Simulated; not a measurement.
# Simulated STM of V(100)-c(2x2)-Mn surface alloy, part 2 of 2

Wanted: filled- and empty-state images of V(100)-c(2x2)-Mn surface alloy.

Plane-wave DFT, PBEsol, built-in PAW (the session's first sound run).

So far, work function, upper face (eV): step 2 (relaxation) 3.84.

## Step 3: Band densities for the images (continued)

Band density in the ca plane at fractional y = 0.500, with atoms of V and Mn within 0.2 Å of it.

Ten steps, logarithmic in the rise over the least value, from '0' (0.00 Å⁻³) to '9' (0.23 Å⁻³), each cell a mean:
```
00111222223688632225886332211000000000000000
00112222233455433234444332211000000000000000
00112223333333333332223333211000000000000000
00112334664222356542113554211000000000000000
00122457886322368752125896321000000000000000
00123457997422368852125997421000000000000000
00122346775322357642114775311000000000000000
00112333443222344432223443211000000000000000
00112222333344433333333333211000000000000000
00111222233577532235665332211000000000000000
00111222223688632226886332211000000000000000
```
Columns run along c (16.0 Å, from fractional 0.24 to 0.92 of the cell), rows up along a (4.3 Å). Atoms in or near the plane, at fractional coordinates: V at (0.36, 0.50), V at (0.43, 0.00), V at (0.49, 0.50), V at (0.55, 0.00), Mn at (0.60, 0.50).

Band density in the ca plane at fractional y = 0.500, with atoms of V and Mn within 0.2 Å of it.

Ten steps, logarithmic in the rise over the least value, from '0' (0.0 Å⁻³) to '9' (1.2 Å⁻³), each cell a mean:
```
00001112223687632235786332211000000000000000
00001122223455533334554332211000000000000000
00011222333333443333323333211000000000000000
00011234554323456643223554211000000000000000
00011347886432368853235897321000000000000000
00012357997432369852236997421000000000000000
00011245765322467753224775311000000000000000
00011223443223344443223443211000000000000000
00001122223334443333333332211000000000000000
00001122223566533235665332211000000000000000
00001112222688622225886322211000000000000000
```
Columns run along c (16.0 Å, from fractional 0.24 to 0.92 of the cell), rows up along a (4.3 Å). Atoms in or near the plane, at fractional coordinates: V at (0.36, 0.50), V at (0.43, 0.00), V at (0.49, 0.50), V at (0.55, 0.00), Mn at (0.60, 0.50).

By hand: a state at energy E under a flat barrier decays with κ = 0.512 √(barrier in eV) Å⁻¹. For the window at +0.2 V the mean barrier is 3.83 − (+0.10) = 3.73 eV, so κ = 0.99 Å⁻¹ for states at the zone centre; the fit gives 0.98 Å⁻¹. The two agree.

Over the biases and setpoints the corrugation runs from 0.040 to 0.40 Å.

## Step 4: A changed input

A run with a changed input: it repeats the earlier run that gave the images with kpoints.mp_grid.grid from [14, 14, 1] to [4, 4, 1]; its output block differs too.

input.yaml

```yaml
crystal:
  lattice:
    - [4.2709249584, 0.0, 0.0]
    - [0.0, 4.2709249584, 0.0]
    - [0.0, 0.0, 23.34]
  atoms:
    - { symbol: V, position: [0.0, 0.0, 0.3641816624] }
    - { symbol: V, position: [0.5, 0.5, 0.3641816624] }
    - { symbol: V, position: [0.0, 0.5, 0.4288774636] }
    - { symbol: V, position: [0.5, 0.0, 0.4288774636] }
    - { symbol: V, position: [0.0, 0.0, 0.490354668] }
    - { symbol: V, position: [0.5, 0.5, 0.4875377102] }
    - { symbol: V, position: [0.0, 0.5, 0.5538925559] }
    - { symbol: V, position: [0.5, 0.0, 0.5538925559] }
    - { symbol: V, position: [0.0, 0.0, 0.6068258504] }
    - { symbol: Mn, position: [0.5, 0.5, 0.6029123305], spin: 3.5 }
magnetization:
  spin_polarized: true
kpoints:
  mp_grid: { grid: [4, 4, 1] }
hamiltonian:
  xc: pbesol
scf:
  occupations: { method: fermi_dirac, width: 0.05 }
  convergence: { dr2_threshold: 1.0e-09 }
  n_extra_bands: 22
efield:
  axis: 3
  dipole_correction: true
  ramp_position: 0.97
  ramp_width: 0.06
output:
  band_densities: [{ e_range: [-0.7, 0] }, { e_range: [0, 0.7] }]
  write_potential: true
  write_density: true
  volumetric_format: npy
```

On the command line:

```
dft run input.yaml --threads 4 --pin off --max-ram 6144MiB --backend cpu --events-out ev --progress --plain --runs-dir out
```

Wall time 10 s (4 threads of AMD EPYC 9R45 (Zen 5), shared host); peak memory 1.4 GiB.

| quantity | this run | earlier run | difference |
| --- | --- | --- | --- |
| work function, upper face (eV) | 3.816 | 3.832 | -0.016 |
| work function, lower face (eV) | 3.935 | 3.925 | 0.0097 |
| dipole along the normal (e·Å) | 0.01197 | 0.009360 | 0.0026 |
| total moment (μB) | 2.101 | 1.837 | 0.26 |
| decay constant at -0.7 V (Å⁻¹) | 1.090 | 1.093 | -0.0029 |
| corrugation at -0.7 V, setpoint from 2.5 Å (Å) | 0.07675 | 0.08202 | -0.0053 |
| corrugation at -0.7 V, setpoint from 2.5 Å, polarised tip (Å) | 0.02738 | 0.02905 | -0.0017 |
| decay constant at +0.7 V (Å⁻¹) | 0.9409 | 0.9578 | -0.017 |
| corrugation at +0.7 V, setpoint from 2.5 Å (Å) | 0.2510 | 0.3150 | -0.064 |

What moves beyond 0.01 in its unit (for the dipole 0.5 % and 5e-5 e·Å, for corrugations under 0.1 Å a tenth of their size): dipole along the normal (+0.00261 e·Å), total moment (+0.264 μB), corrugation at +0.7 V, setpoint from 2.5 Å (-0.064 Å), decay constant at +0.7 V (-0.0168 Å⁻¹) and work function, upper face (-0.0162 eV).

The change shows in the results, which are not taken further.

## Step 5: Varying the input

Another changed input: it repeats the earlier run that gave the images with kpoints.mp_grid.grid from [14, 14, 1] to [5, 5, 1], crystal.symmetry to detect: false and accuracy to low; its output block differs too.

Edit input.yaml of step 4 so:

```diff
@@ -16,2 +16,3 @@
     - { symbol: Mn, position: [0.5, 0.5, 0.6029123305], spin: 3.5 }
+  symmetry: { detect: false }
 magnetization:
@@ -19,3 +20,3 @@
 kpoints:
-  mp_grid: { grid: [4, 4, 1] }
+  mp_grid: { grid: [5, 5, 1] }
 hamiltonian:
@@ -36 +37,2 @@
   volumetric_format: npy
+accuracy: low
```

It took 25 s on 4 threads; peak memory 1.8 GiB.

| quantity | this run | earlier run | difference |
| --- | --- | --- | --- |
| work function, upper face (eV) | 3.855 | 3.832 | 0.023 |
| work function, lower face (eV) | 3.922 | 3.925 | -0.0034 |
| dipole along the normal (e·Å) | 0.006697 | 0.009360 | -0.0027 |
| total moment (μB) | 1.938 | 1.837 | 0.10 |
| decay constant at -0.7 V (Å⁻¹) | 1.081 | 1.093 | -0.012 |
| corrugation at -0.7 V, setpoint from 2.5 Å (Å) | 0.05099 | 0.08202 | -0.031 |
| corrugation at -0.7 V, setpoint from 2.5 Å, polarised tip (Å) | 0.03545 | 0.02905 | 0.0064 |
| decay constant at +0.7 V (Å⁻¹) | 0.9496 | 0.9578 | -0.0082 |
| corrugation at +0.7 V, setpoint from 2.5 Å (Å) | 0.3377 | 0.3150 | 0.023 |

What moves beyond 0.01 in its unit (for the dipole 0.5 % and 5e-5 e·Å, for corrugations under 0.1 Å a tenth of their size): dipole along the normal (-0.00266 e·Å), total moment (+0.101 μB), corrugation at -0.7 V, setpoint from 2.5 Å (-0.031 Å), work function, upper face (+0.023 eV) and corrugation at +0.7 V, setpoint from 2.5 Å (+0.0226 Å), among others.

The change shows in the results, which are not taken further.

## Step 6: What came out

| Item | Value |
| --- | --- |
| work function | 3.83 eV |
| filled states, sample bias -0.2 V, setpoint the mean density at 2.5 Å | corrugation 0.15 Å, highest over V |
| filled states, sample bias -0.2 V, setpoint the mean density at 4 Å | corrugation 0.064 Å, highest over V |
| filled states, sample bias -0.7 V, setpoint the mean density at 2.5 Å | corrugation 0.082 Å, highest over V |
| filled states, sample bias -0.7 V, setpoint the mean density at 4 Å | corrugation 0.044 Å, highest over V |
| filled states, sample bias -1.5 V, setpoint the mean density at 2.5 Å | corrugation 0.040 Å, highest over V |
| filled states, sample bias -1.5 V, setpoint the mean density at 4 Å | corrugation 0.041 Å, highest over V |
| empty states, sample bias +0.2 V, setpoint the mean density at 2.5 Å | corrugation 0.40 Å, highest over Mn |
| empty states, sample bias +0.2 V, setpoint the mean density at 4 Å | corrugation 0.16 Å, highest over Mn |
| empty states, sample bias +0.7 V, setpoint the mean density at 2.5 Å | corrugation 0.32 Å, highest over Mn |
| empty states, sample bias +0.7 V, setpoint the mean density at 4 Å | corrugation 0.18 Å, highest over Mn |
| empty states, sample bias +1.5 V, setpoint the mean density at 2.5 Å | corrugation 0.33 Å, highest over V |
| empty states, sample bias +1.5 V, setpoint the mean density at 4 Å | corrugation 0.11 Å, highest over V |

In words: The bright spots lie over V in the filled states and over Mn or, by bias and height, over V in the empty states, with corrugations from 0.040 to 0.40 Å. Between 3 and 5 Å the density falls as exp(−2κz) with κ from 0.92 to 1.11 Å⁻¹, so the current drops by a factor of 6.3 to 9.2 per ångström. A spin-polarised tip changes the corrugation; over all biases run the largest change is from 0.32 to 0.45 Å. The Tersoff-Hamann model takes an s-wave tip and leaves out forces between tip and sample. Images nearer than 3 Å are at the edge of what it can describe. The in-plane cell was held at the value typed in, not relaxed. The magnetic order is the one reached from the typed start; other orders were not compared.

[Logs are printed without paths, hosts, clocks, repeated set-up lines and the standing remarks that a program may print on its own settings, such as how far it seeks lower states.]

[Hosts, paths, dates, database ids (printed as entryN), source tags and the programs' standing remarks are cut or masked in the printed files.]
